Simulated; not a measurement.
# HfS2/HfS2 (1T bilayer): the gap up the ladder of methods

Aim: the gap of HfS2/HfS2 (1T bilayer) at several levels of theory on one structure, with the time that each takes.

Program: an electronic-structure code. Level of theory: density functionals, hybrids and G0W0, plane waves, PAW. Results are calculated unless marked as measured.

**1. Set-up**

The cell holds 6 atoms: 2 Hf and 4 S. Its edges and angles: a = 3.570 Å, b = 3.570 Å, c = 40.500 Å, α = 90.0°, β = 90.0°, γ = 120.0°. Regions: layer 1 (HfS2), 3 atoms (1 Hf and 2 S); layer 2 (HfS2), 3 atoms (1 Hf and 2 S). Vacuum lies along c.

The structure was relaxed with PBEsol-D3(BJ). At the settings of the band run the largest force is still 0.08 eV/Å. The runs that relaxed it are not among those shown. Spin-orbit coupling is left out unless a step names it. The Coulomb interaction is cut off across the vacuum.

**2. PBEsol on the 6×6×1 mesh**

Levels along a band path, at the cheap level, show where the edges lie and whether the meshes to come will hold them.

This step: DFT, PBEsol, plane waves, PAW; PAW set soft_1.

File input.yaml:

```yaml
crystal:
  lattice:
    - [3.5703808784, 0.0, 0.0]
    - [-1.7851904392, 3.0920405419, 0.0]
    - [0.0, 0.0, 40.5]
  atoms:
    - { symbol: Hf, position: [0.0, 0.0, 0.4290814333] }
    - { symbol: S, position: [0.3333333333, 0.6666666667, 0.4648810298] }
    - { symbol: S, position: [0.6666666667, 0.3333333333, 0.393216192] }
    - { symbol: Hf, position: [0.3333333333, 0.6666666667, 0.5709185667] }
    - { symbol: S, position: [0.6666666667, 0.3333333333, 0.606783808] }
    - { symbol: S, position: [0.0, 0.0, 0.5351189702] }
  periodic: [true, true, false]
kpoints:
  mp_grid: { grid: [6, 6, 1] }
  band_path:
    path:
      - [0, 0, 0]
      - [0.5, 0, 0]
      - [0.3333333333333, 0.3333333333333, 0]
      - [0, 0, 0]
    npoints: 10
hamiltonian:
  xc: pbesol
  pseudopotentials: { kind: paw, paw: { folder: soft_1 }, xc_functional: pbe }
scf:
  occupations: { method: fermi_dirac, width: 0.02 }
  n_extra_bands: 6
output:
  eigenvalues: true
  forces: true
  stress: true
  write_density: true
  write_potential: true
  elf: true
  volumetric_format: npy
```

Started as:

```sh
dft run input.yaml --threads 8 --pin off --max-ram 17510MiB --backend cpu --events-out ev --progress --plain --runs-dir out
```

Numbers of over 12 decimals in the logs are rounded to 6 here.

The program printed:

```text
scf.n_extra_bands = 6 over 38 filled bands (N_el = 76.0): the run solves 44 bands
Engine: dft, aarch64-unknown-linux-gnu
Pseudopotentials: kind: paw
Pseudopotential: Hf, paw, valence charge 26, recommended cutoff 420 eV (normal), soft_1/Hf.paw
Pseudopotential: S, paw, valence charge 6, recommended cutoff 420 eV (normal), soft_1/S.paw
Functional definition: PBEsol
  exchange = pbesol_x
  correlation = pbesol_c
Crystal: 6 atoms, lattice volume = 447.110 Å³
Basis set: ecut = 420 eV, 8637 PW (Γ), exchange–correlation on 48×48×576 points (8 copies of the dense FFT grid, shifted against one another)
Bands: 44, of which v1, the nominal top of the filled ones, is band 38 counted from 1 (37 counted from 0)
Symmetry: 12 space group operations
Space group: P-3m1 (ITA 164), of the structure as read, at distance tolerance 7.6e-5 Å
k-points: 7 of 36
Non-local potential: Hf, projectors of the file, l = 0: 3, l = 1: 2, l = 2: 2, l = 3: 3
Non-local potential: S, projectors of the file, l = 0: 2, l = 1: 2, l = 2: 1
PAW form: soft (Blöchl's): semilocal exchange-correlation on the pseudo side does not see the compensation charge
PAW frozen core: Hf, regenerated for the run's functional, and the local potential with it (the file was generated under x = pbe(κ = 0.804, μ = 0.219515), c = pbe(β = 0.066725))
PAW frozen core: S, regenerated for the run's functional, and the local potential with it (the file was generated under x = pbe(κ = 0.804, μ = 0.219515), c = pbe(β = 0.066725))
PAW one-centre angular grid: Hf, 590 points (default); XC on 64 Gauss nodes
PAW one-centre angular grid: S, 110 points (default); XC on 64 Gauss nodes
Initial density: superposition of atomic densities (neutral atoms: chi_scale 0, normalization atom)
Initial wavefunctions: pseudopotential atomic-orbital guess
Functional: x = pbesol(κ = 0.804, μ = 0.123457), c = pbesol(β = 0.046)
SCF iter   1: F=—  HF=-34748.150851 eV  |F-HF|=—  |Δ(HF+E_count)|=         —  Δρ=2.71e-2  dr2=4.90e0  ethr=3.10e-3  ⟨swp⟩=14.3  Hψ=2068  notcnv=0
preconditioner: auto → Resta (q_TF=auto, 2.031 Å⁻¹)  ε∞=2.5  [insulator: Δε(μ)=1.642 eV  Ē_g=10.939 eV  σ=0.020 eV  W_gap=1.00  n_scr=26 (ndim 8)  ℏωp=13.6 eV  f_vac=0.699  D(μ)=0.00/eV (n_scr^D=0)  ε∞_Penn≈2.5  vacuum switching on, ρ_ref=8.7e-3 e/Å³]
SCF iter   2: F=—  HF=-34746.708792 eV  |F-HF|=—  |Δ(HF+E_count)|=    1.44e0  Δρ=1.06e-2  dr2=5.52e-1  ethr=3.10e-3  ⟨swp⟩=4.4  Hψ=785  notcnv=0  defer=12
SCF iter   3: F=—  HF=-34746.592576 eV  |F-HF|=—  |Δ(HF+E_count)|=   1.16e-1  Δρ=5.12e-3  dr2=1.05e-1  ethr=7.27e-4  ⟨swp⟩=3.3  Hψ=712  notcnv=0  defer=12
SCF iter   4: F=—  HF=-34746.581922 eV  |F-HF|=—  |Δ(HF+E_count)|=   1.07e-2  Δρ=2.13e-3  dr2=1.28e-2  ethr=1.39e-4  ⟨swp⟩=3.9  Hψ=656  notcnv=0  defer=12
SCF iter   5: F=—  HF=-34746.583644 eV  |F-HF|=—  |Δ(HF+E_count)|=   1.72e-3  Δρ=4.26e-4  dr2=3.93e-3  ethr=1.68e-5  ⟨swp⟩=3.0  Hψ=736  notcnv=0  defer=12
SCF iter   6: F=—  HF=-34746.583087 eV  |F-HF|=—  |Δ(HF+E_count)|=   5.57e-4  Δρ=2.30e-4  dr2=1.27e-3  ethr=5.18e-6  ⟨swp⟩=2.9  Hψ=635  notcnv=0  defer=12
SCF iter   7: F=—  HF=-34746.582978 eV  |F-HF|=—  |Δ(HF+E_count)|=   1.10e-4  Δρ=9.81e-5  dr2=4.29e-5  ethr=1.67e-6  ⟨swp⟩=3.4  Hψ=584  notcnv=0  defer=12
SCF iter   8: F=—  HF=-34746.583087 eV  |F-HF|=—  |Δ(HF+E_count)|=   1.09e-4  Δρ=3.76e-5  dr2=8.38e-6  ethr=5.64e-8  ⟨swp⟩=3.0  Hψ=710  notcnv=0  defer=12
SCF iter   9: F=—  HF=-34746.583095 eV  |F-HF|=—  |Δ(HF+E_count)|=   7.80e-6  Δρ=1.11e-5  dr2=4.61e-7  ethr=1.10e-8  ⟨swp⟩=2.9  Hψ=630  notcnv=0  defer=12
SCF iter  10: F=-34746.583095 eV  HF=-34746.583095 eV  |F-HF|=8.50e-9  |Δ(HF+E_count)|=   9.80e-8  Δρ=2.14e-6  dr2=2.65e-8  ethr=1.32e-10  ⟨swp⟩=29.3  Hψ=4091  notcnv=0
SCF 1 converged in 10 iterations: F = -34746.583095 eV  dr2 = 2.65e-8
[...]
NSCF: frozen V_eff on 31 k-points
WARN: The output density's exchange-correlation potential varies sharply where the density is thin. Do not read a vacuum level from v_tot or v_xc, or from such a field of the output density. On a cell that repeats whose density bears no net charge and no dipole along the vacuum's axis use v_es (v_loc + v_h of the components); under efield.dipole_correction with no amplitude use v_es + v_field, which holds any externa [...]
SCF converged after 10 iterations
Free energy (F): -34746.583095 eV
Harris-Foulkes:  -34746.583095 eV  (|F-HF|=8.50e-9)
Internal energy: -34746.583095 eV  (E = F + TS)
E sigma→0 (E₀):  -34746.583095 eV
Fermi energy:    -5.807374 eV
--- Per-component energies (eV) ---
  E_band       = -1573.314955
  E_kinetic    = 1236.299576
  E_local      = -332532.205955  (includes V_loc(G=0)·N_el)
  E_nonlocal   = 274.883206
  E_hartree    = 165226.157492
  E_xc         = -881.104697
  E_vxc        = -839.305640  (∫ρ·V_xc dr)
  E_paw        = -17523.441258  (= ΣΔE_a)
  E_vpaw       = -165.254179  (= ΣTr[D̂ρ^β])
  E_aug_tail   = 0.000175  (compensation charges beyond the density's cutoff)
  E_ewald      = 149450.078456
  E_core_change = 2.749910  (= ΣΔE_core)
  E_smearing   = -0.000000  (= −TS)
  E_closure    = 0.000000  (closes the sum)
  Σ components = -34746.583095   (vs F -34746.583095, Δ=0.00e0)
--- Forces (eV/Å), atoms counted from 1 ---
  atom   1  Hf     0.00000000     0.00000000    -0.07655516
  atom   2  S      0.00000000     0.00000000    -0.02835292
  atom   3  S      0.00000000    -0.00000000    -0.05797726
  atom   4  Hf    -0.00000000    -0.00000000     0.07655516
  atom   5  S      0.00000000     0.00000000     0.05797726
  atom   6  S      0.00000000    -0.00000000     0.02835292
  max |Σ_I F_I| component: 1.45e-18 eV/Å
--- 2D stress c σ (N/m, compression-positive) ---
        2.231118       0.000000       0.000000
        0.000000       2.231118       0.000000
        0.000000       0.000000       0.000000
  P = ½ c Tr σ = 2.2311 N/m
--- Band table (eV; the first three rows and the last of 7) ---
  k-point 0: bands = [... 34 lower, -6.3063, -6.3063, -6.2011, -6.2011, -4.3123, -4.3123, -4.2882, -4.2882, ... 2 higher]
  k-point 1: bands = [... 34 lower, -7.0609, -6.9543, -6.8292, -6.5080, -4.5386, -4.3809, -3.5024, -3.4290, ... 2 higher]
  k-point 2: bands = [... 34 lower, -7.4203, -7.3445, -7.2710, -7.1899, -5.1873, -4.8560, -2.5379, -2.4625, ... 2 higher]
  k-point 6: bands = [... 34 lower, -8.2958, -8.2636, -7.8636, -7.8636, -3.4943, -3.4943, -2.8266, -2.6652, ... 2 higher]
```

It took 4.9 s on 8 threads of Arm Neoverse V1, shared host; peak memory 1.2 GiB; 35 s of CPU time.

Reading the cycles: dr2 is the Hartree energy of the density residual (eV), the measure of convergence; HF is the Harris–Foulkes estimate of the energy, which meets the free energy F at convergence.

This step gave:

```
filled bands                    : 38
gap                             : 0.7954 eV
valence top at                  : Γ
conduction bottom at            : M
least direct gap                : 1.845 eV
cell height                     : 40.5 Å
thickness between outer atoms   : 8.649 Å
ionisation potential (top face) : 6.201 eV
electron affinity (top face)    : 5.406 eV
```

The gap is indirect, with the least direct gap 1.05 eV higher.

**3. PBEsol+SOC on the 6×6×1 mesh**

The many-body steps leave out spin-orbit coupling, so its effect is taken from a two-component run, with twice the bands.

This step: DFT, PBEsol with spin-orbit coupling, plane waves, PAW; PAW set soft_1.

input.yaml: that of step 2 with these lines changed.

```diff
@@ -16,14 +16,13 @@
   band_path:
-    path:
-      - [0, 0, 0]
-      - [0.5, 0, 0]
-      - [0.3333333333333, 0.3333333333333, 0]
-      - [0, 0, 0]
-    npoints: 10
+    path: [[0.0, 0.0, 0.0], [0.5, 0.0, 0.0], [0.3333333333, 0.3333333333, 0.0]]
+    npoints: 1
 hamiltonian:
   xc: pbesol
-  pseudopotentials: { kind: paw, paw: { folder: soft_1 }, xc_functional: pbe }
+  pseudopotentials: { kind: paw_fr, paw: { folder: soft_1 }, xc_functional: pbe }
 scf:
   occupations: { method: fermi_dirac, width: 0.02 }
-  n_extra_bands: 6
+  n_extra_bands: 12
+magnetization:
+  noncollinear: true
+  spin_orbit: true
 output:
@@ -32,5 +31 @@
   stress: true
-  write_density: true
-  write_potential: true
-  elf: true
-  volumetric_format: npy
```

The program printed:

```text
[...]
non-collinear run that drives no moment, with spin-orbit: no starting moment large enough to seed its density (crystal.atoms[].spin), no starting occupations that ask for one, no magnetisation constraint and no magnetic field, so the semilocal B_xc is pinned to zero
Crystal: 6 atoms, lattice volume = 447.110 Å³
Basis set: ecut = 420 eV, 8637 PW (Γ), exchange–correlation on 48×48×576 points (8 copies of the dense FFT grid, shifted against one another)
Bands: 88, of which v1, the nominal top of the filled ones, is band 76 counted from 1 (75 counted from 0)
Symmetry: 12 space group operations + 12 with time reversal
[...]
k-points: 7 of 36
Projection manifold: j_resolved (fully-relativistic pseudo-atomic orbitals)
[...]
atom   2  S     -0.00000000     0.00000000    -0.04213154
  atom   3  S     -0.00000000    -0.00000000    -0.04401293
  atom   4  Hf     0.00000000    -0.00000000     0.07658253
  atom   5  S      0.00000000     0.00000000     0.04401293
  atom   6  S     -0.00000000    -0.00000000     0.04213154
  max |Σ_I F_I| component: 1.85e-17 eV/Å
--- 2D stress c σ (N/m, compression-positive) ---
        2.020522      -0.000000       0.000000
       -0.000000       2.020522       0.000000
        0.000000       0.000000       0.000000
  P = ½ c Tr σ = 2.0205 N/m
--- Band table (eV; the first three rows and the last of 7) ---
  k-point 0: bands = [... 72 lower, -6.2376, -6.2376, -6.1319, -6.1319, -4.3311, -4.3311, -4.3102, -4.3102, ... 8 higher]
  k-point 1: bands = [... 72 lower, -6.8341, -6.8341, -6.4970, -6.4970, -4.5337, -4.5337, -4.3794, -4.3794, ... 8 higher]
  k-point 2: bands = [... 72 lower, -7.2197, -7.2197, -7.1618, -7.1618, -5.1797, -5.1797, -4.8498, -4.8498, ... 8 higher]
  k-point 6: bands = [... 72 lower, -7.8630, -7.8630, -7.8489, -7.8489, -3.5028, -3.5028, -3.4946, -3.4946, ... 8 higher]
[key lines of the parts left out:]
SCF converged after 11 iterations
Magnetization: |M| = 0.0000 μB,  M = (+0.0000, +0.0000, +0.0000) μB
Free energy (F): -34783.067663 eV
Fermi energy:    -5.776283 eV
```

Elapsed: 21 s, on 8 threads; peak memory 3.2 GiB.

This step gave:

| Quantity | Value |
| --- | --- |
| gap | 0.7331 eV |
| valence top at | Γ |
| conduction bottom at | M |
| least direct gap | 1.801 eV |
| cell height | 40.5 Å |
| thickness between outer atoms | 8.649 Å |
| ionisation potential (top face) | 6.132 eV |
| electron affinity (top face) | 5.399 eV |

The gap stands −0.06 eV against PBEsol.

**4. HSE06 on the 6×6×1 mesh**

HSE06 mixes in a quarter of exact exchange at short range. Exchange couples all pairs of k points, which makes a full band path dear, so levels are read on the mesh and at chosen points.

This step: DFT, HSE06, plane waves, PAW; PAW set soft_1.

input.yaml, the sections that differ from step 3:

```yaml
hamiltonian:
  xc: hse06
  pseudopotentials: { kind: paw, paw: { folder: soft_1 } }
scf:
  occupations: { method: fixed }
  n_extra_bands: 6
output:
  eigenvalues: true
# crystal, kpoints: as in step 3
# magnetization: removed
```

The program printed:

```text
[...]
davidson cushion auto → on  (no smearing: the cushion is to keep the highest requested band from converging to the state above it; pin scf.eigensolver.cushion to override)
Crystal: 6 atoms, lattice volume = 447.110 Å³
Basis set: ecut = 420 eV, 8637 PW (Γ)
Bands: 44, of which v1, the nominal top of the filled ones, is band 38 counted from 1 (37 counted from 0)
[... 1 set-up line as in the run before ...]
[...]
k-points: 7 of 36
[...]
k-point 0: bands = [... 34 lower, -6.9611, -6.9611, -6.8486, -6.8486, -3.9239, -3.9239, -3.8987, -3.8987, ... 2 higher]
  k-point 1: bands = [... 34 lower, -7.7623, -7.6176, -7.4814, -7.1690, -4.1879, -4.0232, -3.0727, -2.9987, ... 2 higher]
  k-point 2: bands = [... 34 lower, -8.1769, -8.0640, -8.0167, -7.9239, -4.9026, -4.5497, -1.9881, -1.9046, ... 2 higher]
  k-point 6: bands = [... 34 lower, -9.1358, -9.1023, -8.6924, -8.6924, -3.0250, -3.0250, -2.3196, -2.1533, ... 2 higher]
  the weakly bound empty levels are not read free of the cell's end (exact_exchange)
[key lines of the parts left out:]
Free energy (F): -35065.198126 eV
Fermi energy:    -6.848570 eV
```

Wall time 72 s (8 threads); peak memory 7.1 GiB.

Numbers from this step:

| Quantity | Value |
| --- | --- |
| gap | 1.688 eV |
| valence top at | Γ |
| conduction bottom at | M |
| least direct gap | 2.876 eV |
| ionisation potential (top face) | 6.849 eV |
| electron affinity (top face) | 5.161 eV |

The gap stands +0.89 eV against PBEsol.

**5. G0W0@PBEsol, 6×6×1 mesh, 659 empty bands, screening to 75 eV, PAW set soft_1 files**

G0W0 replaces the xc potential by the self-energy, built once from these orbitals. Only a window of levels is corrected, while the sums run over the empty bands that the input names. This step takes PAW set soft_1 files.

This step: G0W0 on PBEsol, plane waves, PAW; PAW set soft_1.

input.yaml: that of step 4 with these lines changed.

```diff
@@ -15,12 +15,13 @@
   mp_grid: { grid: [6, 6, 1] }
-  band_path:
-    path: [[0.0, 0.0, 0.0], [0.5, 0.0, 0.0], [0.3333333333, 0.3333333333, 0.0]]
-    npoints: 1
 hamiltonian:
-  xc: hse06
-  pseudopotentials: { kind: paw, paw: { folder: soft_1 } }
+  xc: pbesol
+  pseudopotentials: { kind: paw, paw: { folder: soft_1 }, xc_functional: pbe }
 scf:
   occupations: { method: fixed }
-  n_extra_bands: 6
-output:
-  eigenvalues: true
+  convergence: { dr2_threshold: 1.0e-10 }
+gw:
+  n_empty_bands: 659
+  ecut_chi: 75.0
+  qp_bands: [v2, c2]
+  qp_kpoints: band_edges
+  screening: { model: contour_deformation }
```

The program printed:

```text
[...]
Crystal: 6 atoms, lattice volume = 447.110 Å³
Basis set: ecut = 420 eV, 8637 PW (Γ)
Bands: 46, of which v1, the nominal top of the filled ones, is band 38 counted from 1 (37 counted from 0)
[... 1 set-up line as in the run before ...]
[...]
k-points: 7 of 36
[...]
1    40     -4.3804   -10.6886    -4.2965   -15.6832  0.7356    -3.6650    -3.6823  root
[...]
3    37     -7.4262   -18.6159     2.3553   -15.7614  0.7185    -7.9346    -7.9253  root
     3    38     -7.2503   -18.7408     2.2934   -15.9611  0.7226    -7.7447    -7.7365  root
     3    39     -5.4052   -10.2969    -3.6170   -14.4939  0.7439    -4.8159    -4.8254  root
     3    40     -5.0547   -10.5556    -3.8546   -15.0428  0.7384    -4.4094    -4.4220  root
[key lines of the parts left out:]
SCF converged after 14 iterations
Free energy (F): -34746.583194 eV
Fermi energy:    -6.200649 eV
```

Run time: 5.2 min. Hardware: 8 threads; peak memory 8.7 GiB; 39 min of CPU time.

Numbers from this step:

```yaml
bands_summed: 697
plane_waves_in_the_screening_matrix: 711
g0w0_gap_on_the_mesh: 1.781 eV
k_of_the_valence_top: 0, 0, 0
k_of_the_conduction_bottom: 0, -0.5, 0
starting_gap_on_the_mesh: 0.7954 eV
least_direct_g0w0_gap_on_the_computed_points: 2.911 eV
```

The gap on the mesh goes from 0.80 eV to 1.78 eV, a correction of +0.99 eV. Between the two edge states, bare exchange in place of the xc potential would open the gap by 6.40 eV, and correlation takes back 5.41 eV.

**6. The ladder**

Times are wall times on 8 threads of Arm Neoverse V1, shared host, good to a factor of about two. G0W0 rows are gaps on the mesh, lowered by the amount that the mesh misses the start's edges, a rough step that assumes the same correction there, and left as they are where G0W0 moved an edge. Each GW time includes its own self-consistent start, and the row with a band path holds that path's cost.

```tsv
level	mesh	empty bands, cutoff	gap (eV)	least direct gap (eV)	time
PBEsol	6×6×1	-	0.80	1.85	4.9 s
PBEsol+SOC	6×6×1	-	0.73	1.80	21 s
HSE06	6×6×1	-	1.69	2.88	72 s
G0W0@PBEsol	6×6×1	659, 75 eV	1.78	-	5.2 min
```

**7. Outcome**

| Property | Result |
| --- | --- |
| PBEsol | 0.80 eV |
| PBEsol+SOC | 0.73 eV |
| HSE06 | 1.69 eV |
| G0W0@PBEsol | 1.78 eV (697 bands) |
| how G0W0 is read | gap on the mesh, lowered by the amount that the mesh misses the start's edges, a rough step that assumes the same correction there |
| known limits | not at the basis limit; coarse mesh for a sheet; no spin-orbit coupling |

The lowest rung within 0.25 eV of G0W0@PBEsol is HSE06 (1.69 eV). Of the functionals, HSE06 lies nearest G0W0@PBEsol (−0.09 eV), at 0.23 times its time. Spin-orbit coupling changes the PBEsol gap by −0.06 eV; only rows marked SOC hold it. Bands and cutoff are finite, so the gap is not at the basis limit. The miss can reach some tenths of an eV and take either sign; the mesh is an error of its own. The mesh in the plane is coarse for a sheet; gap and any exciton binding can still move on denser ones.

[Paths, hosts, dates, memory and timing lines, banners, echoed tables and standing remarks are left out of the program output.]

[Logs are printed without paths, hosts, clocks, repeated set-up lines and the standing remarks that a program may print on its own settings, such as how far it seeks lower states.]

[Runs of the session that timed out or met a known fault of the program may be left out.]

[Cells called generated may have been cut or substituted from an entry of the Crystallography Open Database or the Materials Project.]

[Hosts, paths, dates, database ids (printed as entryN), source tags and the programs' standing remarks are cut or masked in the printed files.]
